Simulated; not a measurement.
# Stack of 1T-BiTeI under Bi2Te3 quintuple layer, unshifted in a perpendicular field, part 2 of 4

What dipole does a perpendicular field induce in the stack of 1T-BiTeI under Bi2Te3 quintuple layer, unshifted, and does the gap follow? A positive field points along +c.

Plane-wave DFT, PBE-D3(BJ), built-in PAW (the session's first sound run).

So far. Step 2 (Relaxing the slab): The lattice constant a goes from 4.409 to 4.342 Å.

## (3) Single point, field 0

A sawtooth potential applies the field, turning back in the middle of the vacuum. With the dipole correction the typed value is the field outside the slab. The induced dipole is small, so the SCF threshold is tight.

The cell differs from the one that the last finished run ended in (c 58.426 → 33.232 Å).

Input file input.yaml:

```yaml
crystal:
  lattice:
    - [4.341584634, 0.0, 0.0]
    - [-2.170792317, 3.7599225857, 0.0]
    - [0.0, 0.0, 33.2319260141]
  atoms:
    - { symbol: I, position: [0.6666666667, 0.3333333333, 0.2708239058] }
    - { symbol: Bi, position: [0.0, 0.0, 0.3335246728] }
    - { symbol: Te, position: [0.3333333333, 0.6666666667, 0.3857748061] }
    - { symbol: Te, position: [0.3333333333, 0.6666666667, 0.500688333] }
    - { symbol: Bi, position: [0.6666666667, 0.3333333333, 0.5533120185] }
    - { symbol: Te, position: [0.0, 0.0, 0.6149423731] }
    - { symbol: Bi, position: [0.3333333333, 0.6666666667, 0.6767069602] }
    - { symbol: Te, position: [0.6666666667, 0.3333333333, 0.7291760942] }
kpoints:
  mp_grid: { grid: [12, 12, 1] }
  band_path:
    path: [[0, 0, 0], [0.5, 0, 0], [0.33333333, 0.33333333, 0], [0, 0, 0]]
    npoints: 16
hamiltonian:
  xc: pbe
  dispersion: d3bj
scf:
  occupations: { method: fermi_dirac, width: 0.02585 }
  convergence: { dr2_threshold: 1.0e-10 }
efield:
  axis: 3
  dipole_correction: true
  ramp_position: 0.97
  ramp_width: 0.06
  amplitude: 0
output:
  dos: { projected: true, e_range: [-6, 5] }
  bader: true
  write_potential: true
  write_density: true
  volumetric_format: npy
  elf: true
```

Started as:

```
dft run input.yaml --threads 4 --pin off --max-ram 12288MiB --backend cpu --events-out ev --progress --plain --runs-dir out
```

Numbers of over 12 decimals in the logs are rounded to 6 here.

What it wrote:

```text
[...]
Crystal: 8 atoms, lattice volume = 542.479 Å³
Basis set: ecut = 420 eV, 10617 PW (Γ)
Bands: 76, of which v1, the nominal top of the filled ones, is band 63 counted from 1 (62 counted from 0)
Symmetry: 6 space group operations
[...]
k-points: 19 of 144 (time reversal used)
[...]
SCF iter   1: F=—  HF=-72627.451535 eV  |F-HF|=—  |Δ(HF+E_count)|=         —  Δρ=1.35e-3  dr2=1.12e-1  ethr=1.77e-3  p=0.066 e·Å  D=2.21e-2 V/Å  ΔV_dip=-0.73 eV  dr2_dipole=2.19e-2  V_vac-E_F(+/−)=4.52/5.25 eV  ⟨swp⟩=11.0  Hψ=7116  notcnv=0  defer=14
efield: sawtooth ramp at fractional position 0.9700 (set: `efield.ramp_position`, or a place that a band, a saddle search or an elastic batch's reference lends), width 0.0600; the density the first Hamiltonian is built on has a dipole p = 0.066 e·Å; the dipole correction subtracts the counter field D = 2.21e-2 V/Å, which shifts the + side's vacuum level by -0.73 eV against the − side's; the planar-averaged density in the ramp window peaks in size at 6.6e-6 e/Å³
[...]
SCF iter   2: F=—  HF=-72627.466315 eV  |F-HF|=—  |Δ(HF+E_count)|=   1.48e-2  Δρ=1.89e-3  dr2=2.23e-1  ethr=8.92e-5  p=-0.009 e·Å  D=-2.93e-3 V/Å  ΔV_dip=0.10 eV  dr2_dipole=9.51e-2  V_vac-E_F(+/−)=4.86/4.76 eV  ⟨swp⟩=3.6  Hψ=2175  notcnv=0  defer=99
[...]
SCF iter  16: F=-72627.444027 eV  HF=-72627.444027 eV  |F-HF|=2.04e-10  |Δ(HF+E_count)|=  1.16e-10  Δρ=2.70e-8  dr2=4.10e-11  ethr=1.00e-12  p=0.031 e·Å  D=1.03e-2 V/Å  ΔV_dip=-0.34 eV  dr2_dipole=1.21e-11  V_vac-E_F(+/−)=4.70/5.04 eV  ⟨swp⟩=1.0  Hψ=2862  notcnv=0
SCF 1 converged in 16 iterations: F = -72627.444027 eV  dr2 = 4.10e-11
[...]
NSCF: frozen V_eff on 49 k-points
efield: sawtooth ramp at fractional position 0.9700 (kept from the solve that this one continues, or follows in the run), width 0.0600; the density the first Hamiltonian is built on has a dipole p = 0.031 e·Å; the dipole correction subtracts the counter field D = 1.03e-2 V/Å, which shifts the + side's vacuum level by -0.34 eV against the − side's; the planar-averaged density in the ramp window peaks in size at 4.7e-6 e/Å³
[...]
SCF converged after 16 iterations
Free energy (F): -72627.444027 eV
[...]
Internal energy: -72627.444027 eV  (E = F + TS)
E sigma→0 (E₀):  -72627.444027 eV
Fermi energy:    2.214675 eV
Dipole field:    D = 0.010300 V/Å  (p = 0.030879 e·Å, saw-weighted, corrected)
Work function:   Φ+ = 4.7005 eV   Φ− = 5.0429 eV
Levels:          The Fermi level and band energies are counted from a zero that moves with the ramp; work functions are not
[...]
--- Band table (eV; the first three rows and the last of 19) ---
  k-point 0: bands = [... 59 lower, 0.9602, 1.2742, 1.2742, 1.5786, 2.6445, 2.9782, 3.1658, 3.1658, ... 9 higher]
  k-point 1: bands = [... 59 lower, 1.0111, 1.3103, 1.4259, 1.7127, 2.8601, 3.2245, 3.2758, 3.3045, ... 9 higher]
  k-point 2: bands = [... 59 lower, 1.1347, 1.2553, 1.3102, 1.6714, 3.0525, 3.3708, 3.5079, 3.6691, ... 9 higher]
  k-point 18: bands = [... 59 lower, 0.3387, 0.7404, 1.0710, 1.1436, 3.4098, 3.9605, 4.0010, 4.2688, ... 9 higher]
--- Bader charges: 8 sites ---
  site symbol  charge [e]  shift [e]
     0      I     -0.4162     0.0000
     1     Bi      0.8501     0.0000
     2     Te     -0.4329     0.0000
     3     Te     -0.4101     0.0000
     4     Bi      0.7204     0.0000
     5     Te     -0.6232     0.0000
     6     Bi      0.7279     0.0000
     7     Te     -0.4159     0.0000
  estimated error of the sums over rays = 3.1e-4 e
```

Elapsed: 85 s, on 4 threads of Arm Neoverse V1, shared host; peak memory 2 GiB.

This step gave:

| Property | Result |
| --- | --- |
| dipole along the normal | 0.03088 e·Å |
| gap along the path | 0.9200 eV |
| smallest direct gap along the path | 1.066 eV |
| step between the vacuum levels | -0.3423 eV |
| ionisation energy, upper face | 5.191 eV |
| electron affinity, upper face | 4.271 eV |
| ionisation energy, lower face | 5.533 eV |
| gap, the smaller of path and mesh | 0.9200 eV |

Running mean over a fixed 2.5 Å (it still follows the layers) of the planar mean; the ramp of the sawtooth is left out. Electron's electrostatic potential energy less the Fermi level against z:

```
z (Å)  electron's electrostatic potential energy less the Fermi level (eV)
  3.5                                                                 5.04
  4.0                                                                 5.04
  4.5                                                                 5.04
  5.0                                                                 5.04
  5.5                                                                 5.03
  6.0                                                                 5.01
  6.5                                                                 4.88
  7.0                                                                 4.33
  7.5                                                                 3.23
  8.0                                                                 2.08
  8.5                                                                0.811
  9.0                                                               -0.264
  9.5                                                                -1.78
 10.0                                                                -3.83
 10.5                                                                -5.32
 11.0                                                                -5.79
 11.5                                                                -5.77
 12.0                                                                -4.63
 12.5                                                                -2.53
 13.0                                                               -0.309
 13.5                                                                 1.28
 14.0                                                                 2.28
 14.5                                                                 2.65
 15.0                                                                 2.63
 15.5                                                                 2.25
 16.0                                                                 1.20
 16.5                                                               -0.393
 17.0                                                                -2.62
 17.5                                                                -4.66
 18.0                                                                -5.79
 18.5                                                                -5.86
 19.0                                                                -5.24
 19.5                                                                -3.38
 20.0                                                                -1.54
 20.5                                                               -0.864
 21.0                                                                -1.91
 21.5                                                                -3.91
 22.0                                                                -5.51
 22.5                                                                -5.91
 23.0                                                                -5.62
 23.5                                                                -4.23
 24.0                                                                -2.01
 24.5                                                               0.0675
 25.0                                                                 1.61
 25.5                                                                 2.57
 26.0                                                                 3.42
 26.5                                                                 4.32
 27.0                                                                 4.61
 27.5                                                                 4.68
 28.0                                                                 4.69
 28.5                                                                 4.70
 29.0                                                                 4.70
 29.5                                                                 4.70
```

The density of states has structure finer than the step of the table below, so its rows give means over 0.25 eV, whole bins alone (the curve runs from -6 to 2.41 eV). Peaks (eV: height): -3.990: 12.8, -1.400: 15.8, -1.230: 14.8, 1.170: 17.6, 1.310: 13.1, 1.530: 14.6, 1.720: 14.8.

Density of states against energy, zero at the Fermi level of the run, which the smearing sets inside the gap; means over each step:

```
energy (eV)  density of states (states/eV a cell)
      -5.50                                     0
      -5.25                                0.0307
      -5.00                                  1.81
      -4.75                                  2.92
      -4.50                                  4.53
      -4.25                                  3.66
      -4.00                                  6.59
      -3.75                                  6.83
      -3.50                                  7.87
      -3.25                                  8.38
      -3.00                                  7.38
      -2.75                                  7.26
      -2.50                                  6.77
      -2.25                                  8.63
      -2.00                                  6.92
      -1.75                                  8.44
      -1.50                                  9.68
      -1.25                                  9.31
      -1.00                                  8.08
      -0.75                                  3.16
      -0.50                                  1.27
      -0.25                                     0
       0.00                                     0
       0.25                                     0
       0.50                                 0.138
       0.75                                 0.884
       1.00                                  3.96
       1.25                                  9.28
       1.50                                  9.26
       1.75                                  8.68
       2.00                                  4.99
       2.25                                  7.28
```

Projected DOS per atom over height of the atomic layer and energy from the Fermi level. Layers: I Bi Te Te Bi Te Bi Te from below.

Ten even steps from '0' (0.00 states/eV) to '9' (2.94 states/eV), each cell a mean:
```
29601120
16322032
15245054
02025043
00000000
00000000
00000000
00000000
00130404
41550705
71741404
70521213
61432124
31142234
43233333
43232222
23222322
22201210
11101210
00001100
00000000
00000000
```
Columns: height of the atomic layer (Å) from 9 to 24.2 (not evenly spaced); rows upwards: energy from the Fermi level (eV) from -5.96 to 2.41.

Electronic bands along the path, in eV, zero at the Fermi level of the run, which the smearing sets inside the gap:

```
  point  band 60  band 61  band 62  band 63  band 64  band 65  band 66  band 67
      Γ    -1.25    -0.94    -0.94    -0.64     0.43     0.76     0.95     0.95
halfway    -1.42    -1.23    -0.98    -0.72     0.84     1.36     1.48     1.79
      M    -1.66    -1.62    -1.20    -1.19     0.86     1.34     1.57     1.64
halfway    -1.72    -1.42    -1.20    -1.05     1.27     1.43     1.70     2.01
      K    -1.88    -1.47    -1.14    -1.07     1.20     1.75     1.79     2.05
halfway    -1.34    -1.08    -0.92    -0.79     1.13     1.47     1.57     1.72
      Γ    -1.25    -0.94    -0.94    -0.64     0.43     0.76     0.95     0.95
```

Valence density in the ca plane at fractional y = 0.333, with atoms of I and Bi and Te within 0.2 Å of it. It is the smooth field of the valence electrons, not physical close to the nuclei.

Ten steps, logarithmic in the rise over the least value, from '0' (0 e/Å³) to '9' (17 e/Å³), each cell a mean:
```
00000000000000000122221110111110000000001111
00000000000000001345432100000000000000000113
00000000000000012479853100000000000000000124
00000000000000012589963100000000000000000125
00000000000000012478742100000000000000000124
00000000000000001234432100000000000000000112
00000000000000000122211111111110000000001111
00000000000000000001111111111111100000111111
00000000000000000000000112222221100000112211
00000000000000000000000112222221100000112111
00000000000000000011111111111111000000011111
```
Columns run along c (16.0 Å, from fractional 0.06 to 0.54 of the cell), rows up along a (4.3 Å). Atoms in or near the plane, at fractional coordinates: I at (0.27, 0.67).

Electrostatic potential energy in the ca plane at fractional y = 0.333, with atoms of I and Bi and Te within 0.2 Å of it. With pseudopotentials it is smooth inside the atoms' cores, unlike the true potential.

Ten even steps from '0' (-31 eV) to '9' (7 eV), each cell a mean:
```
99999999999987678998889999999999999988766788
99999999999853335899999999999999999987300268
99999999999736863689999999999999999984000037
99999999999648994689999999999999999973000027
99999999999736864699999999999999999985000037
99999999999864346899999999999999999987411368
99999999999988788998889999999999999988777789
99999999999999999988888888899999998888888999
99999999999999999887778878899999988788999999
99999999999999999887778878899999988888999999
99999999999999999988888888999999998888888899
```
Columns run along c (16.0 Å, from fractional 0.12 to 0.60 of the cell; values clipped at the 3rd and 97th percentile), rows up along a (4.3 Å). Atoms in or near the plane, at fractional coordinates: I at (0.27, 0.67), Bi at (0.55, 0.67).

ELF in the ca plane at fractional y = 0.333, with atoms of I and Bi and Te within 0.2 Å of it. It is the smooth field of the valence electrons, not physical close to the nuclei.

Ten even steps from '0' (0.00) to '9' (0.77), each cell a mean:
```
00000000146899998522223455541001355554444433
00000001368998778851111222110000112234555553
00000001479985347872000000000000000134421454
00000001479973436873000000000000000135322254
00000001479985357872000000000000001134422454
00000001358998788841111222210000123334555543
00000000136899998522224566542001456654444433
00000000002356653223445788874002688876432235
00000000000000111234456888885103788877421137
00000000000011111234456888985103788877421137
00000000012467764223345788863002678876432235
```
Columns run along c (16.0 Å, from fractional 0.12 to 0.60 of the cell), rows up along a (4.3 Å). Atoms in or near the plane, at fractional coordinates: I at (0.27, 0.67), Bi at (0.55, 0.67).

The gap is 0.92 eV, with the valence edge 5.19 eV and the conduction edge 4.27 eV under the upper vacuum level. Spin-orbit coupling, left out in this run, matters for the bands of elements this heavy.

## (4) Atoms held, field 0.1 V/Å

Changes to input.yaml since step 3:

```diff
@@ -30,6 +30,4 @@
   ramp_width: 0.06
-  amplitude: 0
+  amplitude: 0.1
 output:
-  dos: { projected: true, e_range: [-6, 5] }
-  bader: true
   write_potential: true
@@ -37,2 +35 @@
   volumetric_format: npy
-  elf: true
```

What it wrote:

```text
[...]
Crystal: 8 atoms, lattice volume = 542.479 Å³
Basis set: ecut = 420 eV, 10617 PW (Γ)
Bands: 76, of which v1, the nominal top of the filled ones, is band 63 counted from 1 (62 counted from 0)
Symmetry: 6 space group operations
[...]
k-points: 19 of 144 (time reversal used)
[...]
k-point 0: bands = [... 59 lower, 1.0135, 1.3227, 1.3227, 1.5810, 2.6913, 2.9228, 3.2143, 3.2143, ... 9 higher]
  k-point 1: bands = [... 59 lower, 1.0111, 1.3590, 1.4634, 1.7276, 2.9062, 3.1874, 3.3241, 3.3379, ... 9 higher]
  k-point 2: bands = [... 59 lower, 1.1418, 1.2739, 1.3589, 1.6941, 3.0901, 3.3419, 3.5558, 3.7049, ... 9 higher]
  k-point 18: bands = [... 59 lower, 0.3839, 0.6869, 1.1210, 1.1845, 3.4588, 3.9509, 4.0275, 4.2770, ... 9 higher]
[key lines of the parts left out:]
SCF converged after 17 iterations
Free energy (F): -72627.454544 eV
Fermi energy:    2.245927 eV
Dipole field:    D = 0.059859 V/Å  (p = 0.179452 e·Å, saw-weighted, corrected)
```

The job ended after 74 s (4 threads; peak memory 1.8 GiB; 4.9 min of CPU time).

The dipole is 0.179 e·Å, 0.149 e·Å from its value without field, and the gap 0.955 eV.

## (5) Atoms held, field -0.1 V/Å

Changes to input.yaml since step 4:

```diff
@@ -30,3 +30,3 @@
   ramp_width: 0.06
-  amplitude: 0.1
+  amplitude: -0.1
 output:
```

What it wrote:

```text
[...]
Crystal: 8 atoms, lattice volume = 542.479 Å³
Basis set: ecut = 420 eV, 10617 PW (Γ)
Bands: 76, of which v1, the nominal top of the filled ones, is band 63 counted from 1 (62 counted from 0)
Symmetry: 6 space group operations
[...]
k-points: 19 of 144 (time reversal used)
[...]
k-point 0: bands = [... 59 lower, 1.0085, 1.2259, 1.2259, 1.5788, 2.5962, 3.0336, 3.1165, 3.1165, ... 9 higher]
  k-point 1: bands = [... 59 lower, 1.0118, 1.2616, 1.3872, 1.7045, 2.8122, 3.2137, 3.2265, 3.3180, ... 9 higher]
  k-point 2: bands = [... 59 lower, 1.1067, 1.2498, 1.2611, 1.6563, 3.0091, 3.3939, 3.4589, 3.6421, ... 9 higher]
  k-point 18: bands = [... 59 lower, 0.2911, 0.7949, 1.0204, 1.1037, 3.3601, 3.9516, 3.9700, 4.2774, ... 9 higher]
[key lines of the parts left out:]
SCF converged after 18 iterations
Free energy (F): -72627.448370 eV
Fermi energy:    2.186350 eV
Dipole field:    D = -0.039276 V/Å  (p = -0.117748 e·Å, saw-weighted, corrected)
```

The job ended after 76 s (4 threads; peak memory 1.8 GiB).

The dipole is -0.118 e·Å, -0.149 e·Å from its value without field, and the gap 0.877 eV.

## (6) Atoms held, field 0.5 V/Å

Changes to input.yaml since step 5:

```diff
@@ -30,3 +30,3 @@
   ramp_width: 0.06
-  amplitude: -0.1
+  amplitude: 0.5
 output:
```

What it wrote:

```text
[...]
Crystal: 8 atoms, lattice volume = 542.479 Å³
Basis set: ecut = 420 eV, 10617 PW (Γ)
Bands: 76, of which v1, the nominal top of the filled ones, is band 63 counted from 1 (62 counted from 0)
Symmetry: 6 space group operations
[...]
k-points: 19 of 144 (time reversal used)
[...]
k-point 0: bands = [... 59 lower, 1.2159, 1.5091, 1.5091, 1.6172, 2.6757, 2.8900, 3.3260, 3.3260, ... 9 higher]
  k-point 1: bands = [... 59 lower, 1.0392, 1.5453, 1.6007, 1.8380, 2.9442, 3.1114, 3.3879, 3.4329, ... 9 higher]
  k-point 2: bands = [... 59 lower, 1.0521, 1.4292, 1.5452, 1.8244, 3.0647, 3.3502, 3.6720, 3.7792, ... 9 higher]
  k-point 18: bands = [... 59 lower, 0.4078, 0.6155, 1.3120, 1.3482, 3.6420, 3.7989, 4.0683, 4.4067, ... 9 higher]
[key lines of the parts left out:]
SCF converged after 19 iterations
Free energy (F): -72627.645207 eV
Fermi energy:    2.295511 eV
Dipole field:    D = 0.258233 V/Å  (p = 0.774164 e·Å, saw-weighted, corrected)
```

Run time: 80 s. Hardware: 4 threads; peak memory 1.8 GiB; 5.3 min of CPU time.

The dipole is 0.774 e·Å, 0.743 e·Å from its value without field, and the gap 0.835 eV.

[end of part 2 of 4]

[Logs are printed without paths, hosts, clocks, repeated set-up lines and the standing remarks that a program may print on its own settings, such as how far it seeks lower states.]

[Hosts, paths, dates, database ids (printed as entryN), source tags and the programs' standing remarks are cut or masked in the printed files.]

[Maps of the electrostatic potential energy from the program leave out the sawtooth potential of an applied field or a dipole correction, so their vacuum need not be flat; planar profiles and work functions include it.]

[The density of states shown here was stored with 400 of the rows of the run's finer table, so its peaks can read low, often by over a quarter, or be missed, and its means over a window can be off by a tenth or more.]
